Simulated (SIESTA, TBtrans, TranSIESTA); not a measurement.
# Green-function transport: Au(111) with the stacking steps - + -, part 4 of 4

A study of how the conductance of Au(111) with the stacking steps - + - changes with the level of theory. The current runs along the third cell vector; the first and last atoms are layers of the leads.

SIESTA 5.4.2, TranSIESTA 5.4.2 and TBtrans 5.4.2; PBE, numerical atomic orbitals (DZP), PseudoDojo norm-conserving files converted to PSML; other levels are named step by step (the session's first sound run).

So far, transmission at the Fermi level: step 4 (transmission at zero bias, case PBE, DZP) 0.765; step 6 (transmission at zero bias, case basis SZP) 0.761; step 8 (T(E) at 0 V, case periodic cell) 0.764; step 10 (transmission at zero bias, case two zetas on s and p semicore shells) 0.765; step 12 (transmission at zero bias, case basis SZ) 0.824.

## Step 15: The junction at zero bias, case period 6.6448 Å

This step: PBE, numerical atomic orbitals (DZP), PseudoDojo norm-conserving files converted to PSML; open system by non-equilibrium Green functions (TranSIESTA 5.4.2).

System of this step: Au(111) with the stacking steps - + -. The cell holds 16 atoms: 16 Au. Cell: a = 2.949 Å, b = 2.949 Å, c = 38.521 Å, α = 90.0°, β = 90.0°, γ = 60.0°. Regions: left electrode layer, 3 atoms (3 Au); scattering region, 10 atoms (10 Au); right electrode layer, 3 atoms (3 Au). The structure's axis is c.

Changed here: period 6.6448 Å.

The input, DEV.fdf:

```
SystemLabel DEV
NumberOfAtoms 16
NumberOfSpecies 1
%block ChemicalSpeciesLabel
  1 79 Au
%endblock ChemicalSpeciesLabel
LatticeConstant 1.0 Ang
%block LatticeVectors
  2.948635 0.000000 0.000000
  1.474318 2.553593 0.000000
  0.000000 0.000000 38.520810
%endblock LatticeVectors
AtomicCoordinatesFormat Ang
%block AtomicCoordinatesAndAtomicSpecies
  0.000000 0.000000 1.203775 1
  1.474318 0.851198 3.611326 1
  2.948635 1.702395 6.018877 1
  0.000000 0.000000 8.426427 1
  1.474318 0.851198 10.833978 1
  2.948635 1.702395 13.241528 1
  1.474318 0.851198 15.649079 1
  2.948635 1.702395 18.056630 1
  1.474318 0.851198 20.464180 1
  2.948635 1.702395 22.871731 1
  0.000000 0.000000 25.279282 1
  1.474318 0.851198 27.686832 1
  2.948635 1.702395 30.094383 1
  0.000000 0.000000 32.501933 1
  1.474318 0.851198 34.909484 1
  2.948635 1.702395 37.317035 1
%endblock AtomicCoordinatesAndAtomicSpecies
XC.Functional GGA
XC.Authors PBE
PAO.BasisSize DZP
PAO.EnergyShift 0.01 Ry
PAO.SplitNorm 0.15
Mesh.Cutoff 300 Ry
ElectronicTemperature 300 K
Spin non-polarized
MaxSCFIterations 75
SCF.MustConverge true
SCF.DM.Tolerance 0.002
SCF.H.Tolerance 0.03 eV
TS.SCF.DM.Tolerance 0.0001
TS.SCF.H.Tolerance 2.205e-04 Ry
SCF.Mixer.Method Pulay
SCF.Mixer.Weight 0.05
SCF.Mixer.History 10
WriteMullikenPop 1
%block kgrid.MonkhorstPack
  10 0 0 0.0
  0 10 0 0.0
  0 0 2 0.0
%endblock kgrid.MonkhorstPack
%block TS.Elecs
  Left
  Right
%endblock TS.Elecs
%block TS.Elec.Left
  HS ELEC.TSHS
  DM-init bulk
  chemical-potential Left
  semi-inf-direction -A3
  electrode-position 1
  bulk true
  Eta 0.0001 eV
  Out-of-core true
  tbt.Out-of-core false
%endblock TS.Elec.Left
%block TS.Elec.Right
  HS ELEC.TSHS
  DM-init bulk
  chemical-potential Right
  semi-inf-direction +A3
  electrode-position end -1
  bulk true
  Eta 0.0001 eV
  Out-of-core true
  tbt.Out-of-core false
%endblock TS.Elec.Right
%block TS.ChemPots
  Left
  Right
%endblock TS.ChemPots
%block TS.ChemPot.Left
  mu V/2
  contour.eq
    begin
      C-Left
      T-Left
    end
%endblock TS.ChemPot.Left
%block TS.Contour.C-Left
  part circle
  from -130.0 eV + V/2 to -10 kT + V/2
  points 40
  method g-legendre
%endblock TS.Contour.C-Left
%block TS.Contour.T-Left
  part tail
  from prev to inf
  points 10
  method g-fermi
%endblock TS.Contour.T-Left
%block TS.ChemPot.Right
  mu -V/2
  contour.eq
    begin
      C-Right
      T-Right
    end
%endblock TS.ChemPot.Right
%block TS.Contour.C-Right
  part circle
  from -130.0 eV - V/2 to -10 kT - V/2
  points 40
  method g-legendre
%endblock TS.Contour.C-Right
%block TS.Contour.T-Right
  part tail
  from prev to inf
  points 10
  method g-fermi
%endblock TS.Contour.T-Right
TS.Elecs.Neglect.Principal true
TS.Contours.Eq.Pole 2.5 eV
%block TS.Contours.nEq
  neq
%endblock TS.Contours.nEq
%block TS.Contour.nEq.neq
  part line
  from -|V|/2 - 5 kT to |V|/2 + 5 kT
  delta 0.02 eV
  method mid-rule
%endblock TS.Contour.nEq.neq
Diag.ParallelOverK true
SaveElectrostaticPotential true
DM.UseSaveDM true
SolutionMethod transiesta
TS.Voltage 0 eV
TS.SCF.dQ.Converge false
TS.Contours.nEq.Eta 0.005 eV
```

Run with:

```
$ OMP_NUM_THREADS=1 mpirun -n 4 siesta DEV.fdf > dzp.v0.scf0.out
```

The program printed:

```text
[set-up: chosen lines alone; mixer, timer, moment and ruler lines and repeats of a warning are left out throughout]
                           *  WELCOME TO SIESTA  *
reinit: Reading from file DEV.fdf
reinit: System Label: DEV
Semicore shell(s) with  8 electrons included in the valence for Au
# WARNING: This information might be incomplete!
siesta: System type = bulk
initatomlists: Number of atoms, orbitals, and projectors:     16   304   400
redata: Spin configuration                          = none
redata: Mesh Cutoff                                 =   300.0000 Ry
redata: Max. number of SCF Iter                     =       75
Total number of electrons:   304.000000
siesta: k-grid: Number of k-points = 116
Electrode: Left has very few k-points in the semi-infinite direction, at least 20 is recommended.
ts: Voltage                                         =    0.0000 Volts
ts: Electronic temperature                          =  300.000000 K
ts: Solution method                                 =    BTD
ts:           >> Electrodes <<
ts: >> Left
ts:   Semi-infinite direction for electrode         = negative wrt. E3
ts:   Chemical shift                                =    0.000000 eV
ts:   Electronic temperature                        =  300.000000 K
ts:   Bulk H, S in electrode region                 =    T
ts: >> Right
ts:   Semi-infinite direction for electrode         = positive wrt. E3
ts:   Chemical shift                                =    0.000000 eV
ts:   Electronic temperature                        =  300.000000 K
ts:   Bulk H, S in electrode region                 =    T
ts:            >> Residual contour <<
ts:    Number of poles                              =   16
ts:          >> Equilibrium contour <<
 Left principal cell is perfect!
 Right principal cell is perfect!
Attempting to read DM, EDM from TSDE file... Failed...
Attempting to read DM from file... Failed...
transiesta: Initialization run using siesta
InitMesh: MESH = 30 x 30 x 432 = 388800
InitMesh: Mesh cutoff (required, used) =   300.000   347.599 Ry
[...]
iscf     Eharris(eV)        E_KS(eV)     FreeEng(eV)     dDmax    Ef(eV) dHmax(eV)
   scf:    1   -64367.601638   -64448.667666   -64448.696425  1.839158  0.624910 15.129874
   scf:    2   -64264.191821   -64396.883507   -64396.901521  0.234750  0.583784162.018238
   scf:    3   -64451.663877   -64426.441752   -64426.462209  0.039101  0.442213123.474407
   scf:    4   -64460.424277   -64470.816062   -64470.839469  0.211431 -0.232948 21.005419
   scf:    5   -64386.699377   -64454.318316   -64454.331958  0.712895 -2.982877130.458772
[... further lines left out ...]
ts-scf:   73   -71592.421493   -71609.252420   -71609.252420  0.228250 -2.857970164.148882
ts-q:   191.458    56.280     0.795    56.280     0.706  0.194E+01
ts-scf:   74   -71722.646027   -71684.427574   -71684.427574  0.447915 -2.857970137.364391
ts-q:   191.619    56.280     0.495    56.280     0.274  0.137E+01
ts-scf:   75   -71743.585389   -71725.305509   -71725.305509  0.203152 -2.857970119.646580
SCF_NOT_CONV: SCF did not converge in maximum number of steps (required).
```

Wall time 5 min (4 MPI ranks of Arm Neoverse V2, shared host); peak memory 0.85 GiB.

No converged result was reached; the numbers in the log don't describe the system.

This run ended without a result.

## Step 16: Outcome

| Quantity | Value |
| --- | --- |
| conductance, PBE, DZP | 0.765 G₀ |
| conductance, basis SZP | 0.766 G₀ |
| conductance, periodic cell | 0.765 G₀ |
| conductance, two zetas on s and p semicore shells | 0.766 G₀ |
| conductance, basis SZ | 0.819 G₀ |

What this shows: The conductance is 0.765 G0 by PBE, DZP and spans 0.765 (PBE, DZP) to 0.819 G0 (basis SZ) over the 5 levels of the ladder counted here; side tests aren't counted. So the choice moves it by 7.0 %; the share of each level's own lead channels that is reflected runs from 0.78 to 5.0 %. In the case PBE, DZP the junction passes 95 % of what the lead's channels allow, close to ballistic. Among rungs that give a conductance the cost spans 1.9 to 18 core-minutes on shared hosts, where costs within about 30 % count as alike and the number of cycles enters too; among the ladder's rungs the cheapest within 10 % of the conductance by PBE, DZP is basis SZ, a match at the Fermi level that need not hold over the whole curve. The geometry stands as built, unrelaxed. The transverse mesh and the energy step were not refined, so the conductance is not shown to be converged. TranSIESTA warns that the electrodes have fewer than the 20 k-points along the current that it recommends. Spin-orbit coupling is left out. Of the session's 18 records, 4 are not shown: repeated electrode runs and relaxations, cycles of the same form as earlier ones, some side tests of settings, or summaries that rest on unsound runs.

[Logs are printed without paths, hosts, clocks, repeated set-up lines and the standing remarks that a program may print on its own settings, such as how far it seeks lower states.]

[Hosts, paths, dates, database ids (printed as entryN), source tags and the programs' standing remarks are cut or masked in the printed files.]

[The hand estimate by Mott's formula is printed only where it lies within 25 % of the full integral.]
